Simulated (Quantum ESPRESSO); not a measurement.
# Band extrema and thermoelectric coefficients of SiC (2H polytype, cell built by hand), part 4 of 6

How do electrons and holes move in SiC (2H polytype, cell built by hand)? Find the band edges, their curvature and the transport coefficients against doping.

Quantum ESPRESSO 7.5; DFT PBEsol, scalar-relativistic, plane waves, GBRV ultrasoft pseudopotentials.

So far, gap on the ground-state mesh (eV): step 2 (a first look on a coarse mesh) 2.11; step 3 (relaxing the structure) 2.12. The relaxed cell has a = 3.076, c = 5.047 Å (conventional setting).

### Step 5. Band mesh and path

A mesh of 18×18×8 points at fixed density shows where the extrema lie and feeds the interpolation.

Input file nscf.in:

```
 &control
  verbosity = 'high'
    calculation='nscf',
    prefix='x',
    outdir='./tmp',
    pseudo_dir='./pseudo',
 /
 &system
  nbnd = 18
    ibrav=0,
    nat=4,
    ntyp=2,
    ecutwfc=45.0,
    ecutrho=270.0,
    occupations='fixed',
 /
 &electrons
  diago_full_acc = .true.
  diago_thr_init = 1.0d-9
    conv_thr=1.0d-12,
    mixing_beta=0.7,
    electron_maxstep=100,
 /
ATOMIC_SPECIES
 Si     28.0850  Si.upf
 C      12.0110  C.upf
CELL_PARAMETERS angstrom
     3.075688332    0.000000000    0.000000000
    -1.537844166    2.663624230    0.000000000
     0.000000000    0.000000000    5.047135235
ATOMIC_POSITIONS crystal
 Si     0.333333333   0.666666667  -0.000409093
 Si     0.666666667   0.333333333   0.499590907
 C      0.333333333   0.666666667   0.375409093
 C      0.666666667   0.333333333   0.875409093
K_POINTS automatic
 18 18 8 0 0 0
```

Run with:

```console
$ OMP_NUM_THREADS=1 mpirun -n 4 pw.x -nk 4 -in nscf.in > nscf.out
```

Output:

```text
[banner, memory and clock lines left out]
Program PWSCF v.7.5

     Atomic positions and unit cell read from directory:
     ./tmp/x.save/

     Message from routine setup:
     using ibrav=0 with symmetry is DISCOURAGED, use correct ibrav instead

     G-vector sticks info

     bravais-lattice index     =            0
     lattice parameter (alat)  =       5.8122  a.u.
     unit-cell volume          =     279.0338 (a.u.)^3
     number of atoms/cell      =            4
     number of atomic types    =            2
     number of electrons       =        16.00
     number of Kohn-Sham states=           18
     kinetic-energy cutoff     =      45.0000  Ry
     charge density cutoff     =     270.0000  Ry
     Exchange-correlation= SLA  PW   PSX  PSC
                           (   1   4  10   8   0   0   0)

     celldm(1)=   5.812209  celldm(2)=   0.000000  celldm(3)=   0.000000
     celldm(4)=   0.000000  celldm(5)=   0.000000  celldm(6)=   0.000000

     crystal axes: (cart. coord. in units of alat)
               a(1) = (   1.000000   0.000000   0.000000 )
               a(2) = (  -0.500000   0.866025   0.000000 )
               a(3) = (   0.000000   0.000000   1.640977 )

     reciprocal axes: (cart. coord. in units 2 pi/alat)
               b(1) = (  1.000000  0.577350 -0.000000 )
               b(2) = (  0.000000  1.154701  0.000000 )
               b(3) = (  0.000000 -0.000000  0.609393 )

     PseudoPot. # 1 for Si read from file:
     ./pseudo/Si.upf
     Pseudo is Ultrasoft + core correction, Zval =  4.0
     Using radial grid of  899 points,  6 beta functions with:
                l(1) =   0
                l(2) =   0
                l(3) =   1
                l(4) =   1
                l(5) =   2
                l(6) =   2
     Q(r) pseudized with  8 coefficients,  rinner =    0.900   0.900   0.900
                                                       0.900   0.900

     PseudoPot. # 2 for C  read from file:
     ./pseudo/C.upf
     Pseudo is Ultrasoft + core correction, Zval =  4.0
     Using radial grid of  721 points,  4 beta functions with:
                l(1) =   0
                l(2) =   0
                l(3) =   1
                l(4) =   1
     Q(r) pseudized with  8 coefficients,  rinner =    1.100   1.100   1.100

     atomic species   valence    mass     pseudopotential
     Si                4.00    28.08500     Si( 1.00)
     C                 4.00    12.01100     C ( 1.00)

     12 Sym. Ops. (no inversion) found ( 6 have fractional translation)

   Cartesian axes

     site n.     atom                  positions (alat units)
         1        Si     tau(   1) = (  -0.0000000   0.5773503  -0.0006713  )
         2        Si     tau(   2) = (   0.5000000   0.2886751   0.8198174  )
         3        C      tau(   3) = (  -0.0000000   0.5773503   0.6160379  )
         4        C      tau(   4) = (   0.5000000   0.2886751   1.4365266  )

   Crystallographic axes

     site n.     atom                  positions (cryst. coord.)
         1        Si     tau(   1) = (  0.3333333  0.6666667 -0.0004091  )
         2        Si     tau(   2) = (  0.6666667  0.3333333  0.4995909  )
         3        C      tau(   3) = (  0.3333333  0.6666667  0.3754091  )
         4        C      tau(   4) = (  0.6666667  0.3333333  0.8754091  )

     number of k points=   185
                       cart. coord. in units 2pi/alat
        k(    1) = (   0.0000000   0.0000000   0.0000000), wk =   0.0007716
        k(    2) = (   0.0000000   0.0000000   0.0761741), wk =   0.0015432
        k(    3) = (   0.0000000   0.0000000   0.1523482), wk =   0.0015432
        k(    4) = (   0.0000000   0.0000000   0.2285223), wk =   0.0015432
        k(    5) = (   0.0000000   0.0000000  -0.3046964), wk =   0.0007716
        k(    6) = (   0.0000000   0.0641500   0.0000000), wk =   0.0046296
        [...]

                       cryst. coord.
        k(    1) = (   0.0000000   0.0000000   0.0000000), wk =   0.0007716
        k(    2) = (   0.0000000   0.0000000   0.1250000), wk =   0.0015432
        k(    3) = (   0.0000000   0.0000000   0.2500000), wk =   0.0015432
        k(    4) = (   0.0000000   0.0000000   0.3750000), wk =   0.0015432
        k(    5) = (   0.0000000   0.0000000  -0.5000000), wk =   0.0007716
        k(    6) = (   0.0000000   0.0555556   0.0000000), wk =   0.0046296
        [...]

     Dense  grid:    20857 G-vectors     FFT dimensions: (  32,  32,  50)

     Smooth grid:    11417 G-vectors     FFT dimensions: (  25,  25,  48)

     Dynamical RAM for                 wfc:       0.39 MB

     Dynamical RAM for     wfc (w. buffer):       0.39 MB

     Dynamical RAM for           str. fact:       0.64 MB

     Dynamical RAM for           local pot:       0.00 MB

     Dynamical RAM for          nlocal pot:       1.13 MB

     Dynamical RAM for                qrad:       2.64 MB

     Dynamical RAM for          rho,v,vnew:       2.13 MB

     Dynamical RAM for           G-vectors:       1.28 MB

     Dynamical RAM for          h,s,v(r/c):       0.06 MB

     Dynamical RAM for          <psi|beta>:       0.01 MB

     Dynamical RAM for                 psi:       0.78 MB

     Dynamical RAM for                hpsi:       0.78 MB

     Dynamical RAM for                spsi:       0.78 MB

     Dynamical RAM for      wfcinit/wfcrot:       0.79 MB

     Dynamical RAM for           addusdens:      15.20 MB

     The potential is recalculated from file :
     ./tmp/x.save/charge-density

     Starting wfcs are   16 randomized atomic wfcs +    2 random wfcs

     Band Structure Calculation
     Davidson diagonalization with overlap

     Computing kpt #:     1  of    47 on this pool

     Computing kpt #:     2  of    47 on this pool

     Computing kpt #:     3  of    47 on this pool

     Computing kpt #:     4  of    47 on this pool

     Computing kpt #:     5  of    47 on this pool

     Computing kpt #:     6  of    47 on this pool

     Computing kpt #:     7  of    47 on this pool

     Computing kpt #:     8  of    47 on this pool

     Computing kpt #:     9  of    47 on this pool

     Computing kpt #:    10  of    47 on this pool

     Computing kpt #:    11  of    47 on this pool

     Computing kpt #:    12  of    47 on this pool

     Computing kpt #:    13  of    47 on this pool

     Computing kpt #:    14  of    47 on this pool

     Computing kpt #:    15  of    47 on this pool

     Computing kpt #:    16  of    47 on this pool

[...]
Computing kpt #:    40  of    47 on this pool

     Computing kpt #:    41  of    47 on this pool

     Computing kpt #:    42  of    47 on this pool

     Computing kpt #:    43  of    47 on this pool

     Computing kpt #:    44  of    47 on this pool

     Computing kpt #:    45  of    47 on this pool

     Computing kpt #:    46  of    47 on this pool

     Computing kpt #:    47  of    47 on this pool

     ethr =  1.00E-09,  avg # of iterations = 29.6

     End of band structure calculation

          k = 0.0000 0.0000 0.0000 (  1401 PWs)   bands (ev):

    -6.0300  -2.4246   0.7947   8.2343   8.2343   9.4464   9.5588   9.5588
    14.3004  15.7163  16.1510  16.1510  17.2365  18.4511  18.4511  20.7761
    20.8833  20.8833

          k = 0.0000 0.0000 0.0762 (  1407 PWs)   bands (ev):

    -5.9533  -2.7663   1.2611   8.2774   8.2774   9.0123   9.4998   9.4998
    14.3708  16.0362  16.1741  16.1741  17.0330  18.2637  18.2637  20.5896
    21.1405  21.1405

          k = 0.0000 0.0000 0.1523 (  1442 PWs)   bands (ev):

    -5.7243  -3.4631   2.3277   7.9369   8.4030   8.4030   9.3359   9.3359
    14.5805  16.2700  16.2700  16.5102  16.8183  17.8157  17.8157  20.0895
    21.8670  21.8670

          k = 0.0000 0.0000 0.2285 (  1442 PWs)   bands (ev):

    -5.3469  -4.1883   3.6529   6.5624   8.5987   8.5987   9.1021   9.1021
    14.9234  15.9399  16.4833  16.4833  17.2969  17.2969  17.6921  19.3894
    22.9640  22.9640

     [... levels at further points cut ...]
          k = 0.3333 0.5774-0.3047 (  1428 PWs)   bands (ev):

    -1.1834  -1.1834   1.7715   1.7715   3.8482   3.8482   7.8129   7.8129
    14.5539  14.5539  15.4595  15.4595  19.8612  19.8612  21.0907  21.0907
    22.1623  22.1623

     highest occupied, lowest unoccupied level (ev):     9.5588   11.6816

     XML data file, pseudopotentials, collected wavefunctions
```

The job ended after 17 s (4 MPI ranks of Intel Xeon at 2.70GHz, shared host; peak memory 0.08 GiB).

This step gave:

```yaml
gap_on_the_band_mesh: 2.123 eV
```

### Step 6. Bands along a path

Eigenvalues along a path through the zone show the dispersion between the points of the mesh.

A path through the symmetry points, for the eye.

bands.in, as its differences from nscf.in of step 5:

```diff
@@ -2,3 +2,3 @@
   verbosity = 'high'
-    calculation='nscf',
+    calculation='bands',
     prefix='x',
@@ -35,3 +35,12 @@
  C      0.666666667   0.333333333   0.875409093
-K_POINTS automatic
- 18 18 8 0 0 0
+K_POINTS crystal
+ 75
+   0.000000000  0.000000000  0.000000000 1
+   0.062500000  0.000000000  0.000000000 1
+   0.125000000  0.000000000  0.000000000 1
+   0.187500000  0.000000000  0.000000000 1
+   0.250000000  0.000000000  0.000000000 1
+   0.312500000  0.000000000  0.000000000 1
+   0.375000000  0.000000000  0.000000000 1
+   0.437500000  0.000000000  0.000000000 1
+      [... 67 more points cut here ...]
```

Run with:

```console
$ OMP_NUM_THREADS=1 mpirun -n 4 pw.x -nk 4 -in bands.in > bands.out
```

Output:

```text
[banner, memory and clock lines left out]
Program PWSCF v.7.5

     Atomic positions and unit cell read from directory:
     ./tmp/x.save/

     Message from routine setup:
     using ibrav=0 with symmetry is DISCOURAGED, use correct ibrav instead

     G-vector sticks info

     bravais-lattice index     =            0
     lattice parameter (alat)  =       5.8122  a.u.
     unit-cell volume          =     279.0338 (a.u.)^3
     number of atoms/cell      =            4
     number of atomic types    =            2
     number of electrons       =        16.00
     number of Kohn-Sham states=           18
     kinetic-energy cutoff     =      45.0000  Ry
     charge density cutoff     =     270.0000  Ry
     Exchange-correlation= SLA  PW   PSX  PSC
                           (   1   4  10   8   0   0   0)

     celldm(1)=   5.812209  celldm(2)=   0.000000  celldm(3)=   0.000000
     celldm(4)=   0.000000  celldm(5)=   0.000000  celldm(6)=   0.000000

     crystal axes: (cart. coord. in units of alat)
               a(1) = (   1.000000   0.000000   0.000000 )
               a(2) = (  -0.500000   0.866025   0.000000 )
               a(3) = (   0.000000   0.000000   1.640977 )

     reciprocal axes: (cart. coord. in units 2 pi/alat)
               b(1) = (  1.000000  0.577350 -0.000000 )
               b(2) = (  0.000000  1.154701  0.000000 )
               b(3) = (  0.000000 -0.000000  0.609393 )

     PseudoPot. # 1 for Si read from file:
     ./pseudo/Si.upf
     Pseudo is Ultrasoft + core correction, Zval =  4.0
     Using radial grid of  899 points,  6 beta functions with:
                l(1) =   0
                l(2) =   0
                l(3) =   1
                l(4) =   1
                l(5) =   2
                l(6) =   2
     Q(r) pseudized with  8 coefficients,  rinner =    0.900   0.900   0.900
                                                       0.900   0.900

     PseudoPot. # 2 for C  read from file:
     ./pseudo/C.upf
     Pseudo is Ultrasoft + core correction, Zval =  4.0
     Using radial grid of  721 points,  4 beta functions with:
                l(1) =   0
                l(2) =   0
                l(3) =   1
                l(4) =   1
     Q(r) pseudized with  8 coefficients,  rinner =    1.100   1.100   1.100

     atomic species   valence    mass     pseudopotential
     Si                4.00    28.08500     Si( 1.00)
     C                 4.00    12.01100     C ( 1.00)

     12 Sym. Ops. (no inversion) found ( 6 have fractional translation)

   Cartesian axes

     site n.     atom                  positions (alat units)
         1        Si     tau(   1) = (  -0.0000000   0.5773503  -0.0006713  )
         2        Si     tau(   2) = (   0.5000000   0.2886751   0.8198174  )
         3        C      tau(   3) = (  -0.0000000   0.5773503   0.6160379  )
         4        C      tau(   4) = (   0.5000000   0.2886751   1.4365266  )

   Crystallographic axes

     site n.     atom                  positions (cryst. coord.)
         1        Si     tau(   1) = (  0.3333333  0.6666667 -0.0004091  )
         2        Si     tau(   2) = (  0.6666667  0.3333333  0.4995909  )
         3        C      tau(   3) = (  0.3333333  0.6666667  0.3754091  )
         4        C      tau(   4) = (  0.6666667  0.3333333  0.8754091  )

     number of k points=    75
                       cart. coord. in units 2pi/alat
        k(    1) = (   0.0000000   0.0000000   0.0000000), wk =   0.0266667
        k(    2) = (   0.0625000   0.0360844   0.0000000), wk =   0.0266667
        k(    3) = (   0.1250000   0.0721688   0.0000000), wk =   0.0266667
        k(    4) = (   0.1875000   0.1082532   0.0000000), wk =   0.0266667
        k(    5) = (   0.2500000   0.1443376   0.0000000), wk =   0.0266667
        k(    6) = (   0.3125000   0.1804220   0.0000000), wk =   0.0266667
        [...]

                       cryst. coord.
        k(    1) = (   0.0000000   0.0000000   0.0000000), wk =   0.0266667
        k(    2) = (   0.0625000   0.0000000   0.0000000), wk =   0.0266667
        k(    3) = (   0.1250000   0.0000000   0.0000000), wk =   0.0266667
        k(    4) = (   0.1875000   0.0000000   0.0000000), wk =   0.0266667
        k(    5) = (   0.2500000   0.0000000   0.0000000), wk =   0.0266667
        k(    6) = (   0.3125000   0.0000000   0.0000000), wk =   0.0266667
        [...]

     Dense  grid:    20857 G-vectors     FFT dimensions: (  32,  32,  50)

     Smooth grid:    11417 G-vectors     FFT dimensions: (  25,  25,  48)

     Dynamical RAM for                 wfc:       0.39 MB

     Dynamical RAM for     wfc (w. buffer):       0.39 MB

     Dynamical RAM for           str. fact:       0.64 MB

     Dynamical RAM for           local pot:       0.00 MB

     Dynamical RAM for          nlocal pot:       1.13 MB

     Dynamical RAM for                qrad:       2.64 MB

     Dynamical RAM for          rho,v,vnew:       2.13 MB

     Dynamical RAM for           G-vectors:       1.28 MB

     Dynamical RAM for          h,s,v(r/c):       0.06 MB

     Dynamical RAM for          <psi|beta>:       0.01 MB

     Dynamical RAM for                 psi:       0.78 MB

     Dynamical RAM for                hpsi:       0.78 MB

     Dynamical RAM for                spsi:       0.78 MB

     Dynamical RAM for      wfcinit/wfcrot:       0.79 MB

     Dynamical RAM for           addusdens:      15.20 MB

     The potential is recalculated from file :
     ./tmp/x.save/charge-density

     Starting wfcs are   16 randomized atomic wfcs +    2 random wfcs

     Band Structure Calculation
     Davidson diagonalization with overlap

     Computing kpt #:     1  of    19 on this pool

     Computing kpt #:     2  of    19 on this pool

     Computing kpt #:     3  of    19 on this pool

     Computing kpt #:     4  of    19 on this pool

     Computing kpt #:     5  of    19 on this pool

     Computing kpt #:     6  of    19 on this pool

     Computing kpt #:     7  of    19 on this pool

     Computing kpt #:     8  of    19 on this pool

     Computing kpt #:     9  of    19 on this pool

     Computing kpt #:    10  of    19 on this pool

     Computing kpt #:    11  of    19 on this pool

     Computing kpt #:    12  of    19 on this pool

     Computing kpt #:    13  of    19 on this pool

     Computing kpt #:    14  of    19 on this pool

     Computing kpt #:    15  of    19 on this pool

     Computing kpt #:    16  of    19 on this pool

     Computing kpt #:    17  of    19 on this pool

     Computing kpt #:    18  of    19 on this pool

     Computing kpt #:    19  of    19 on this pool

     ethr =  1.00E-09,  avg # of iterations = 30.8

     End of band structure calculation

          k = 0.0000 0.0000 0.0000 (  1401 PWs)   bands (ev):

    -6.0300  -2.4246   0.7947   8.2343   8.2343   9.4464   9.5588   9.5588
    14.3004  15.7163  16.1510  16.1510  17.2365  18.4511  18.4511  20.7761
    20.8833  20.8833

          k = 0.0625 0.0361 0.0000 (  1409 PWs)   bands (ev):

    -5.9619  -2.3662   0.8579   7.8268   8.1093   9.2856   9.4093   9.5230
    14.5749  15.6959  16.1420  16.2966  17.3708  18.2623  18.6262  20.1785
    20.7202  20.7217

          k = 0.1250 0.0722 0.0000 (  1407 PWs)   bands (ev):

    -5.7584  -2.1935   1.0451   6.8424   7.7959   8.5935   9.2537   9.4008
    14.6881  15.8856  16.3919  16.6704  17.1851  18.2798  19.0648  19.3138
    20.5307  20.5823

          k = 0.1875 0.1083 0.0000 (  1417 PWs)   bands (ev):

    -5.4227  -1.9160   1.3467   5.6268   7.4038   7.6468   8.9716   9.1961
    14.1297  16.1930  16.5152  17.0261  17.0455  18.5699  19.0907  19.5687
    20.6174  20.8443

     [... levels at further points cut ...]
          k = 0.3333 0.5774 0.0000 (  1428 PWs)   bands (ev):

    -1.4905  -1.4905   2.7414   3.2913   3.2913   5.4741   5.4741   5.6881
    11.6816  17.6136  18.3308  18.3308  19.1641  19.1641  21.0347  21.0347
    21.8613  23.8016

     XML data file, pseudopotentials, collected wavefunctions
```

Run time: 7.9 s. Hardware: 4 MPI ranks; peak memory 0.08 GiB.

The electronic bands at the labelled points (eV, zero at the Fermi or highest occupied level of the dense run; v1 is the highest filled band, c1 the lowest empty one):

| point | v4 | v3 | v2 | v1 | c1 | c2 | c3 | c4 |
| --- | --- | --- | --- | --- | --- | --- | --- | --- |
| Γ | -1.32 | -0.11 | 0.00 | 0.00 | 4.74 | 6.16 | 6.59 | 6.59 |
| halfway | -2.97 | -2.54 | -1.03 | -0.61 | 3.94 | 5.74 | 7.21 | 7.58 |
| M | -5.48 | -3.35 | -3.34 | -1.20 | 2.66 | 4.13 | 6.80 | 7.05 |
| halfway | -5.43 | -4.71 | -3.41 | -2.56 | 3.07 | 5.05 | 7.60 | 8.44 |
| K | -6.27 | -4.08 | -4.08 | -3.87 | 2.12 | 8.05 | 8.77 | 8.77 |
| halfway | -4.18 | -2.82 | -1.46 | -1.26 | 4.96 | 5.70 | 6.91 | 7.14 |
| Γ | -1.32 | -0.11 | 0.00 | 0.00 | 4.74 | 6.16 | 6.59 | 6.59 |
| halfway | -1.16 | -1.16 | -0.22 | -0.22 | 5.02 | 6.71 | 6.71 | 6.95 |
| A | -0.72 | -0.72 | -0.72 | -0.72 | 5.83 | 5.83 | 7.27 | 7.27 |
| halfway | -2.98 | -2.98 | -1.73 | -1.73 | 4.39 | 4.39 | 7.28 | 7.28 |
| L | -2.46 | -2.46 | -2.35 | -2.35 | 3.18 | 3.18 | 5.16 | 5.16 |
| halfway | -4.29 | -4.29 | -1.93 | -1.93 | 4.19 | 4.19 | 6.26 | 6.26 |
| H | -5.71 | -5.71 | -1.75 | -1.75 | 5.00 | 5.00 | 5.90 | 5.90 |
| halfway | -3.04 | -3.04 | -2.52 | -2.52 | 5.07 | 5.07 | 7.45 | 7.45 |
| A | -0.72 | -0.72 | -0.72 | -0.72 | 5.83 | 5.83 | 7.27 | 7.27 |
| jump to L | -2.46 | -2.46 | -2.35 | -2.35 | 3.18 | 3.18 | 5.16 | 5.16 |
| halfway | -4.17 | -3.11 | -2.36 | -1.64 | 2.98 | 3.16 | 6.54 | 6.96 |
| M | -5.48 | -3.35 | -3.34 | -1.20 | 2.66 | 4.13 | 6.80 | 7.05 |
| jump to H | -5.71 | -5.71 | -1.75 | -1.75 | 5.00 | 5.00 | 5.90 | 5.90 |
| halfway | -6.53 | -4.56 | -2.84 | -2.84 | 3.36 | 6.50 | 6.50 | 7.72 |
| K | -6.27 | -4.08 | -4.08 | -3.87 | 2.12 | 8.05 | 8.77 | 8.77 |

The electronic bands as a text plot (rows in eV, shown from -8.0 to 5.2 only):

```
    4.9 |++  +     +      +  ++++    +    +   +++++++        +
    4.3 |  +  +++ +                   +      +
    3.8 |   +    +      ++             +    +              ++ +
    3.2 |    ++   ++   +                ++++             ++
    2.7 |      +++                                       + ++  +
    2.1 |           +++                                         +
    1.6 |
    1.0 |
    0.5 |
    0.0 |**                 *****
   -0.6 |  ***             *** * ***                   **
   -1.1 | * * ****        * * **** ***                **   **
   -1.7 |*** *          **** *      * *      ****    *    *  *
   -2.2 |  *  *   *     **  *    *     ******    **   *  **   *
   -2.8 | * ** *   *   *  * *        ****  *       ***   * *
   -3.3 |     ******* *    *                             ****  *
   -3.9 |  * *      **  **        *         *     *             *
   -4.4 |         * *     **       ***           *   **** *    *
   -5.0 |   * *    *  ****        *   *      *             *  *
   -5.5 |      *****  **  *                   ***  **       **
   -6.1 |    ********* ***             *          *          *
   -6.6 |            **          *                         ** ***
   -7.2 |          **  ***              *        *        *   *
   -7.7 |   *******       *     *        *   ****        *  **
         Γ      M    K        Γ   A       L    H       A|L M|H  K
```

On this path the gap is indirect, 2.12 eV, with the valence top at Γ and the conduction bottom at K. The least direct gap is 3.86 eV.

(Continued in part 5 of 6.)

[Launcher and loader lines and one remark on files are left out of these logs.]

[Logs are printed without paths, hosts, clocks, repeated set-up lines and the standing remarks that a program may print on its own settings, such as how far it seeks lower states.]

[Hosts, paths, dates, database ids (printed as entryN), source tags and the programs' standing remarks are cut or masked in the printed files.]
